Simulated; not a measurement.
# What ZrGeTe3 (built on the sites of a database entry of ZrPbO3) distorts into

Aim: this structure of ZrGeTe3 (built on the sites of a database entry of ZrPbO3) is to be tested for unstable modes, and one is followed downhill.

Program: an electronic-structure code. Level of theory: DFT PBEsol, scalar-relativistic, plane waves, PAW. Results are calculated unless marked as measured.

Report form: the programs' logs are mostly left out.

The structure was built from a prototype and need not be the compound's stable phase.

## (1) Set-up

The structure is cubic, space group Pm-3m (No. 221). The conventional cell has a = 5.495 Å, b = 5.495 Å, c = 5.495 Å, α = 90.00°, β = 90.00°, γ = 90.00°. Zr has 6 Te at 2.75 Å nearest. Nearest to Ge lie 12 Te at 3.89 Å. Te has 2 Zr at 2.75 Å nearest. Farther neighbours and most contacts between anions are not listed.

## (2) The dispersion

The cell comes from relaxations at this level that are not shown. Stability and thermal properties need the whole zone. Linear response on a 2×2×2 q mesh gives force constants as far as a supercell of that size would.

Contents of input.yaml:

```yaml
crystal:
  lattice:
    - [5.4945053089, 0.0, 0.0]
    - [0.0, 5.4945053089, 0.0]
    - [0.0, 0.0, 5.4945053089]
  atoms:
    - { symbol: Zr, position: [0.0, 0.0, 0.0] }
    - { symbol: Ge, position: [0.5, 0.5, 0.5] }
    - { symbol: Te, position: [0.5, 0.0, 0.0] }
    - { symbol: Te, position: [0.0, 0.0, 0.5] }
    - { symbol: Te, position: [0.0, 0.5, 0.0] }
kpoints:
  mp_grid: { grid: [6, 6, 6] }
hamiltonian:
  xc: pbesol
scf:
  occupations: { method: methfessel_paxton, width: 0.15 }
output:
  eigenvalues: true
phonons:
  method: dfpt
  qmesh: [2, 2, 2]
  temperatures: { t_max: 1000, t_step: 50 }
  qpath:
    path:
      - [[0.0, 0.0, 0.0], [0.0, 0.5, 0.0], [0.5, 0.5, 0.0], [0.0, 0.0, 0.0], [0.5, 0.5, 0.5], [0.0, 0.5, 0.0]]
      - [[0.5, 0.5, 0.5], [0.5, 0.5, 0.0]]
    npoints: 10
```

Run with:

```bash
$ dft run input.yaml --threads 8 --pin off --max-ram 14336MiB --backend cpu --events-out ev --progress --plain --runs-dir out
```

The job ended after 2.6 min (8 threads of Arm Neoverse V2, shared host; peak memory 1.8 GiB).

Numbers from this step:

| Property | Result |
| --- | --- |
| volume per atom | 33.18 Å³ |
| gap on the k-mesh | 0 eV |
| sum-rule residual before enforcement | 1.02e-4 eV/Å² |
| lowest frequency on the path | -122.4 cm⁻¹ |
| point group | m-3m |
| highest frequency on the path or at a solved wavevector | 222.1 cm⁻¹ |
| highest optical mode at the zone centre (no LO-TO term) | 215.6 cm⁻¹ |
| lowest optical zone-centre mode | -118.0 cm⁻¹ |
| lowest mode on the q mesh (acoustic modes at Γ apart) | -122.4 cm⁻¹ |

Frequencies (cm⁻¹) solved at each irreducible wavevector; negative means imaginary. Frequencies by wavevector, by row:

| q in reciprocal lattice units | star | mode 1 | mode 2 | mode 3 | mode 4 | mode 13 | mode 14 | mode 15 |
| --- | --- | --- | --- | --- | --- | --- | --- | --- |
| 0 0 0 | 1 | -118 | -118 | -118 | -79.7 | 215.6 | 215.6 | 215.6 |
| 0 0 -0.5 | 3 | -113.5 | -113.5 | -89.4 | -80.9 | 184.7 | 219.1 | 219.1 |
| 0 -0.5 -0.5 | 3 | -122.4 | -122.4 | -102.9 | -92.4 | 164.8 | 194 | 222.1 |
| -0.5 -0.5 -0.5 | 1 | -110.2 | -110.2 | -110.2 | -91.9 | 156 | 156 | 204.1 |

Interpolated from a 2×2×2 q mesh. Phonon branches along the path, in cm⁻¹:

| point | branch 1 | branch 2 | branch 3 | branch 4 | branch 12 | branch 13 | branch 14 | branch 15 |
| --- | --- | --- | --- | --- | --- | --- | --- | --- |
| Γ | -118 | -118 | -118 | -80 | 0 | 216 | 216 | 216 |
| halfway | -116 | -116 | -105 | -80 | 102 | 210 | 217 | 217 |
| X | -114 | -114 | -89 | -81 | 174 | 185 | 219 | 219 |
| halfway | -118 | -111 | -104 | -92 | 169 | 180 | 212 | 221 |
| M | -122 | -122 | -103 | -92 | 165 | 165 | 194 | 222 |
| halfway | -118 | -111 | -107 | -87 | 103 | 205 | 214 | 219 |
| Γ | -118 | -118 | -118 | -80 | 0 | 216 | 216 | 216 |
| halfway | -114 | -114 | -104 | -87 | 104 | 205 | 205 | 218 |
| R | -110 | -110 | -110 | -92 | 156 | 156 | 156 | 204 |
| halfway | -112 | -111 | -111 | -91 | 165 | 176 | 205 | 217 |
| X | -114 | -114 | -89 | -81 | 174 | 185 | 219 | 219 |
| jump to R | -110 | -110 | -110 | -92 | 156 | 156 | 156 | 204 |
| halfway | -116 | -116 | -102 | -98 | 160 | 160 | 187 | 214 |
| M | -122 | -122 | -103 | -92 | 165 | 165 | 194 | 222 |

Symmetry leaves 4 wavevectors to solve. The lowest mode among them, the acoustic zeros apart, lies at q = (0, -0.5, -0.5) and is imaginary, 122.4i cm⁻¹, so the energy falls along it.

## (3) The mode frozen in, largest atomic shift 0 Å

The mode followed lies at q = (0, -0.5, -0.5) with frequency 122.4i cm⁻¹ and is 2-fold degenerate, the softest among the wavevectors solved. At small amplitude the distorted cell has space group no. 10 by a symmetry search on the positions. The undistorted cell that holds it gives the zero of energy on the same k mesh.

System of this step: ZrGeTe3 (built on the sites of a database entry of ZrPbO3). The structure is cubic, space group Pm-3m (No. 221). The conventional cell has a = 5.495 Å, b = 5.495 Å, c = 5.495 Å, α = 90.00°, β = 90.00°, γ = 90.00°. Nearest to Zr lie 6 Te at 2.75 Å. Nearest to Ge lie 12 Te at 3.89 Å. Te has 2 Zr at 2.75 Å nearest. Te has 2 Zr at 2.75 Å nearest. Farther neighbours and most contacts between anions are not listed.

Contents of input.yaml:

```yaml
crystal:
  lattice:
    - [-5.4945053089, 0.0, 0.0]
    - [0.0, -5.4945053089, -5.4945053089]
    - [0.0, -5.4945053089, 5.4945053089]
  atoms:
    - { symbol: Zr, position: [1.0, 1.0, 0.0] }
    - { symbol: Zr, position: [1.0, 0.5, 0.5] }
    - { symbol: Ge, position: [0.5, 0.0, 0.5] }
    - { symbol: Ge, position: [0.5, 0.5, 0.0] }
    - { symbol: Te, position: [0.5, 0.5, 0.5] }
    - { symbol: Te, position: [0.5, 0.0, 0.0] }
    - { symbol: Te, position: [0.0, 0.25, 0.75] }
    - { symbol: Te, position: [0.0, 0.75, 0.25] }
    - { symbol: Te, position: [1.0, 0.75, 0.75] }
    - { symbol: Te, position: [1.0, 0.25, 0.25] }
kpoints:
  mp_grid: { grid: [6, 4, 4] }
hamiltonian:
  xc: pbesol
scf:
  occupations: { method: methfessel_paxton, width: 0.15 }
output:
  forces: true
  stress: true
  eigenvalues: true
```

The job ended after 5.7 s (8 threads; peak memory 1.7 GiB; 41 s of CPU time).

Numbers from this step:

```
pressure                         : -0.03644 GPa
energy from the undistorted cell : 0 meV/atom
```

The run ends at a pressure of -0.04 GPa.

## (4) The mode frozen in, largest atomic shift 0.6 Å

The atoms are moved along the unstable eigenvector, the largest shift by 0.6 Å, with the cell fixed.

Contents of input.yaml:

```yaml
crystal:
  lattice:
    - [-5.4945053089, 0.0, 0.0]
    - [0.0, -5.4945053089, -5.4945053089]
    - [0.0, -5.4945053089, 5.4945053089]
  atoms:
    - { symbol: Zr, position: [1.0, 1.0039905615, 0.0089160328] }
    - { symbol: Zr, position: [1.0, 0.4960094385, 0.4910839672] }
    - { symbol: Ge, position: [0.5, -0.0315443404, 0.5704788975] }
    - { symbol: Ge, position: [0.5, 0.5315443404, -0.0704788975] }
    - { symbol: Te, position: [0.5, 0.5131070228, 0.5292847625] }
    - { symbol: Te, position: [0.5, -0.0131070228, -0.0292847625] }
    - { symbol: Te, position: [0.0, 0.25, 0.75] }
    - { symbol: Te, position: [0.0, 0.75, 0.25] }
    - { symbol: Te, position: [1.0, 0.75, 0.75] }
    - { symbol: Te, position: [1.0, 0.25, 0.25] }
kpoints:
  mp_grid: { grid: [6, 4, 4] }
hamiltonian:
  xc: pbesol
scf:
  occupations: { method: methfessel_paxton, width: 0.15 }
output:
  forces: true
  stress: true
  eigenvalues: true
```

It took 9.3 s on 8 threads; peak memory 1.9 GiB; 69 s of CPU time.

This step gave:

```yaml
pressure: 0.5308 GPa
energy_from_the_undistorted_cell: -152.7 meV/atom
```

The energy, extrapolated to zero smearing, is -152.73 meV/atom against the undistorted cell.

The run ends at a pressure of 0.53 GPa, with forces up to 1.5 eV/Å.

## (5) Energy along the mode, all amplitudes (two of the runs are shown above)

An imaginary frequency means negative curvature, so the energy should fall and then rise again as anharmonic terms take over.

This step gave:

```
depth at the lowest point sampled  : 152.7 meV/atom
largest atomic shift at that point : 0.6 Å
```

Energy from the parent against largest atomic shift:

| largest atomic shift (Å) | energy from the parent (meV/atom) |
| --- | --- |
| 0.000 | 0 |
| 0.040 | -0.813 |
| 0.080 | -3.25 |
| 0.140 | -9.95 |
| 0.220 | -24.3 |
| 0.320 | -49.9 |
| 0.450 | -93.4 |
| 0.600 | -153 |

Displacement at unit largest shift by atom:

| atom | x (Å) | y (Å) | z (Å) | size |
| --- | --- | --- | --- | --- |
| Zr1 | 0.000 | -0.118 | 0.045 | 0.126 |
| Zr2 | 0.000 | 0.118 | -0.045 | 0.126 |
| Ge3 | 0.000 | -0.357 | 0.934 | 1.000 |
| Ge4 | 0.000 | 0.357 | -0.934 | 1.000 |
| Te5 | 0.000 | -0.388 | 0.148 | 0.415 |
| Te6 | 0.000 | 0.388 | -0.148 | 0.415 |
| Te7 | 0.000 | 0.000 | 0.000 | 0.000 |
| Te8 | 0.000 | 0.000 | 0.000 | 0.000 |
| Te9 | 0.000 | 0.000 | 0.000 | 0.000 |
| Te10 | 0.000 | 0.000 | 0.000 | 0.000 |

The lowest of the steps tried is the last one, at 0.6 Å, 153 meV/atom below the parent; the bottom of the well need not coincide with a step.

## (6) Relaxation from the frozen mode

Starting from the lowest point found, all atoms and the cell are let go, so that strain and other modes of the same symmetry can join in.

Edit input.yaml of step 4 so:

```diff
@@ -26 +26,10 @@
   eigenvalues: true
+  write_density: true
+  write_potential: true
+  elf: true
+  volumetric_format: npy
+relax:
+  adjacent_minimum: "off"
+  f_tol: 0.002
+  max_steps: 120
+  cell: { stress_tol: 0.03 }
```

Elapsed: 2.9 min, on 8 threads; peak memory 2 GiB; 22 min of CPU time.

Step by step:

| step | energy less that of the first step (eV) | largest force component (eV/Å) | pressure (GPa) | volume (Å³) |
| --- | --- | --- | --- | --- |
| 1 | 0.0000 | 1.4273 | 0.53 | 331.75 |
| 2 | -0.8557 | 1.2570 | -0.13 | 340.26 |
| 3 | -1.3844 | 0.5894 | 1.06 | 340.71 |
| 4 | -1.8515 | 0.4099 | 0.55 | 347.97 |
| 5 | -1.9393 | 0.4652 | -0.27 | 353.73 |
| 6 | -1.9040 | 0.6168 | 0.71 | 351.56 |
| 7 | -1.9665 | 0.1520 | 0.19 | 350.03 |
| 8 | -1.9801 | 0.0602 | -0.03 | 352.58 |
| 9 | -1.9814 | 0.0387 | -0.13 | 353.33 |
| 10 | -1.9824 | 0.0097 | 0.00 | 352.39 |
| 11 | -1.9825 | 0.0068 | 0.01 | 352.42 |
| 12 | -1.9825 | 0.0012 | 0.00 | 352.43 |
| 13 | -1.9825 | 0.0009 | 0.00 | 352.43 |
| 14* | -1.9858 | 0.0011 | 0.00 | 352.43 |

Relaxation steps marked * repeat the geometry before them on a plane-wave basis chosen anew for their cell, so energy and pressure can jump there. Relaxation step 6 was tried and not accepted.

Forces are held to the 4 operations that the run works with; a distortion that breaks them can't arise in this run.

| cell as run | before | after | change |
| --- | --- | --- | --- |
| a (Å) | 5.495 | 5.517 | +0.4 % |
| b (Å) | 7.770 | 7.728 | -0.6 % |
| c (Å) | 7.770 | 8.273 | +6.5 % |
| α (°) | 90.00 | 87.68 | -2.6 % |
| volume (Å³/atom) | 33.18 | 35.24 | +6.2 % |

The atoms that moved most (Å, as changes of fractional coordinates times the final cell):

| atom | dx | dy | dz | length |
| --- | --- | --- | --- | --- |
| Ge4 | 0.000 | 0.133 | -0.687 | 0.700 |
| Ge3 | 0.000 | -0.133 | 0.687 | 0.700 |
| Te6 | 0.000 | 0.322 | 0.323 | 0.456 |
| Te5 | 0.000 | -0.322 | -0.323 | 0.456 |
| Zr2 | 0.000 | 0.105 | 0.023 | 0.107 |
| Zr1 | 0.000 | -0.105 | -0.023 | 0.107 |

Final coordinates:

```cif
data_structure
_symmetry_space_group_name_H-M 'P 1'
_symmetry_Int_Tables_number 1
_cell_length_a 5.5172
_cell_length_b 7.7276
_cell_length_c 8.2732
_cell_angle_alpha 87.679
_cell_angle_beta 90.000
_cell_angle_gamma 90.000
_cell_volume 352.43
loop_
_atom_site_label
_atom_site_type_symbol
_atom_site_fract_x
_atom_site_fract_y
_atom_site_fract_z
_atom_site_occupancy
Zr1 Zr 0.00000 0.01552 0.01570 1
Zr2 Zr 0.00000 0.48448 0.48430 1
Ge3 Ge 0.50000 0.91623 0.64165 1
Ge4 Ge 0.50000 0.58377 0.85835 1
Te5 Te 0.50000 0.57215 0.52811 1
Te6 Te 0.50000 0.92785 0.97189 1
Te7 Te 0.00000 0.25000 0.75000 1
Te8 Te 0.00000 0.75000 0.25000 1
Te9 Te 0.00000 0.75000 0.75000 1
Te10 Te 0.00000 0.25000 0.25000 1
```

This step gave:

- pressure: 0.003040 GPa
- volume per atom: 35.24 Å³

Valence density in the bc plane at fractional x = 0.000, with atoms of Zr and Te within 0.2 Å of it. It is the smooth field of the valence electrons, not physical close to the nuclei.

Ten steps, logarithmic in the rise over the least value, from '0' (0 e/Å³) to '9' (16 e/Å³), each cell a mean:
```
7653110000000000011246
5532211100000011111124
2222332210000122332212
1123465321000134653211
1124798631101247885321
1124899732111258997321
0124788632111247886311
0012455432111234553210
0011233222222122322100
0000112224554211111000
0000011246666311000000
0000001246666411000000
0000111246776321110000
0001222234554322221100
0012344322332233432110
0123677532111246774210
1124899632111258996321
1124899732111248996321
1123577521001235775321
3323343321000123443223
6542222110000011222235
7653111000000000111256
6763110000000000001257
```
Columns run along b (7.7 Å), rows up along c (8.3 Å). Atoms in or near the plane, at fractional coordinates: Zr at (0.02, 0.02), Zr at (0.48, 0.48), Te at (0.25, 0.75), Te at (0.75, 0.25), Te at (0.75, 0.75), Te at (0.25, 0.25).

ELF in the bc plane at fractional x = 0.000, with atoms of Zr and Te within 0.2 Å of it. It is the smooth field of the valence electrons, not physical close to the nuclei.

Values, 12 rows by 16 columns, each cell a mean:
```
0.68 0.65 0.30 0.38 0.47 0.38 0.20 0.04 0.03 0.16 0.32 0.40 0.43 0.31 0.30 0.67
0.21 0.36 0.56 0.56 0.53 0.60 0.58 0.19 0.11 0.48 0.61 0.53 0.54 0.64 0.50 0.22
0.28 0.61 0.48 0.12 0.06 0.33 0.59 0.38 0.20 0.55 0.46 0.12 0.06 0.34 0.59 0.37
0.19 0.56 0.51 0.24 0.16 0.41 0.62 0.39 0.22 0.57 0.55 0.25 0.16 0.39 0.58 0.33
0.07 0.35 0.61 0.62 0.61 0.54 0.38 0.34 0.31 0.29 0.56 0.63 0.59 0.61 0.53 0.19
0.02 0.06 0.19 0.31 0.31 0.21 0.62 0.62 0.66 0.59 0.18 0.27 0.28 0.22 0.12 0.04
0.03 0.16 0.36 0.48 0.45 0.26 0.60 0.57 0.61 0.61 0.25 0.44 0.46 0.35 0.18 0.04
0.15 0.50 0.61 0.54 0.55 0.56 0.39 0.36 0.37 0.35 0.55 0.56 0.52 0.59 0.57 0.23
0.30 0.60 0.46 0.12 0.06 0.35 0.61 0.40 0.28 0.59 0.48 0.12 0.06 0.33 0.59 0.42
0.22 0.52 0.54 0.25 0.16 0.38 0.60 0.41 0.24 0.58 0.51 0.23 0.16 0.41 0.59 0.34
0.56 0.43 0.42 0.60 0.62 0.63 0.55 0.20 0.08 0.36 0.59 0.61 0.62 0.58 0.36 0.48
0.32 0.71 0.36 0.24 0.35 0.27 0.14 0.03 0.01 0.06 0.16 0.27 0.33 0.21 0.44 0.71
```
Columns run along b (7.7 Å), rows up along c (8.3 Å). Atoms in or near the plane, at fractional coordinates: Zr at (0.02, 0.02), Zr at (0.48, 0.48), Te at (0.25, 0.75), Te at (0.75, 0.25), Te at (0.75, 0.75), Te at (0.25, 0.25).

Electrostatic potential energy in the bc plane at fractional x = 0.000, with atoms of Zr and Te within 0.2 Å of it. With pseudopotentials it is smooth inside the atoms' cores, unlike the true potential.

Ten even steps from '_' (-55 eV) to '@' (52 eV), each cell a mean:
```
____::==++++**********************++++++--__
::::==++++++++++************++++++++++++==--
====++++======++++********++++++====++++++++
++++++==========++++******++==========++++++
++++++==**%%%%====++****++++==**%%%%====++++
**++++==%%@@@@**==++****++++==##@@@@++==++++
**++++==**%%%%++==++++++++++==**%%%%====++**
****++==========++++++++++++==========++++**
******++++====++++++====++++++++====++++****
********++++++++==--::::--++++++++++++******
************++++--..____..==++++************
************++++--________--++++************
**********++++++--..____..==++++++**********
******++++++++++==--....--==++++++++++******
****++++========++========++==========++****
**++++==++****====++++++++++==++****====++**
**++++==##@@@@++==++++++++++==##@@@@++==++**
++++++==##@@@@++==++****++++==##@@@@++==++++
++++++====****====++******++====****====++++
====++++========++++******++++========++++==
..::--++++++++++++**********++++++++++++==::
____::==++++++******************++++++==::__
____..==++++**********************++++==::__
```
Columns run along b (7.7 Å; values clipped at the 3rd and 97th percentile), rows up along c (8.3 Å). Atoms in or near the plane, at fractional coordinates: Zr at (0.02, 0.02), Zr at (0.48, 0.48), Te at (0.25, 0.75), Te at (0.75, 0.25), Te at (0.75, 0.75), Te at (0.25, 0.25).

The distorted start has space group P2/m; the relaxation ends in P2/m.

## (7) What came out

- unstable mode of the parent: q = (0, -0.5, -0.5), 122i cm⁻¹
- depth at the lowest point sampled: 153 meV/atom
- largest atomic shift at that point: 0.6 Å
- space group reached (within 0.01 Å): P2/m
- energy gained over the parent (first relaxation, on the mesh of the frozen mode): 351 meV/atom
- volume per atom, phase reached: 35.2 Å³

Along this mode the structure falls into P2/m, 351 meV/atom below the parent. At the parent's cell the well is 152.7 meV/atom deep on the steps tried, with its lowest point at a shift of 0.6 Å. That is the last step tried, so the steps alone don't bracket the bottom of the well. Relaxing atoms and cell changes the gain by +198.63 meV/atom against the lowest step (energies at zero smearing). The modes of the phase reached were not computed on this path. Of the 6 patterns followed to their end from this parent, this one ends 117 meV/atom above the lowest, R3m. Another end point lies within 1 meV/atom; how such a difference moves with mesh and cutoff was not tested. Each path keeps the symmetry of its pattern, so a lower phase may lie along a pattern not tried. With no gap, or one that is small against the smearing, the frequencies hang on the k mesh and the smearing, most of all near Kohn anomalies. Spin-orbit coupling is left out, which can matter for the heavy elements here. A phonon run warned that its eigensolver left some bands unconverged in a pass. The starting cell was built on a prototype and not taken from a measurement, so the phase need not exist.

[Logs are printed without paths, hosts, clocks, repeated set-up lines and the standing remarks that a program may print on its own settings, such as how far it seeks lower states.]

[Hosts, paths, dates, database ids (printed as entryN), source tags and the programs' standing remarks are cut or masked in the printed files.]
